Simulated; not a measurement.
```
! title: Simulated STM of Ag(110)-(1x2) missing row
! method: plane-wave DFT, PBEsol, built-in PAW; Tersoff-Hamann images (and 1 further level or step)
! program: unnamed code
! settings of one run: cutoff 420 eV, 8×20×1 k-mesh, Fermi-Dirac occupations, smearing width 0.05 eV, surface Ag(110)-(1x2) missing row, biases (-0.3, -1, -2, 0.3, 1, 2) V, heights (3.5) Å
! cost: 4 runs, 6.2 min in all on 4 threads of Arm Neoverse V2, shared host (the runs of this entry)
! notes: The program’s warnings: xc potential rough in thin density. The in-plane cell was held at the value typed in, not relaxed. Spin-orbit coupling is left out, which matters for the bands of elements this heavy.
! work function: 4.44 eV
! filled states, sample bias -0.3 V, setpoint the mean density at 3.5 Å: corrugation 0.97 Å, highest over Ag
! filled states, sample bias -1 V, setpoint the mean density at 3.5 Å: corrugation 1.3 Å, highest over Ag
! filled states, sample bias -2 V, setpoint the mean density at 3.5 Å: corrugation 1.3 Å, highest over Ag
! empty states, sample bias +0.3 V, setpoint the mean density at 3.5 Å: corrugation 1.1 Å, highest over Ag
! empty states, sample bias +1 V, setpoint the mean density at 3.5 Å: corrugation 1.1 Å, highest over Ag
! empty states, sample bias +2 V, setpoint the mean density at 3.5 Å: corrugation 1.8 Å, highest over Ag
CELL_PARAMETERS angstrom
8.18000 0.00000 0.00000
0.00000 2.89207 0.00000
0.00000 0.00000 22.78413
ATOMIC_POSITIONS crystal
Ag 0.00000 0.00000 0.37307
Ag 0.50000 0.00000 0.37307
Ag 0.25000 0.50000 0.43653
Ag 0.75000 0.50000 0.43653
Ag 0.00000 0.00000 0.49665
Ag 0.50000 0.00000 0.50154
Ag 0.25081 0.50000 0.56061
Ag 0.74919 0.50000 0.56061
Ag 0.00000 0.00000 0.61739
```

[Logs are printed without paths, hosts, clocks, repeated set-up lines and the standing remarks that a program may print on its own settings, such as how far it seeks lower states.]

[Hosts, paths, dates, database ids (printed as entryN), source tags and the programs' standing remarks are cut or masked in the printed files.]
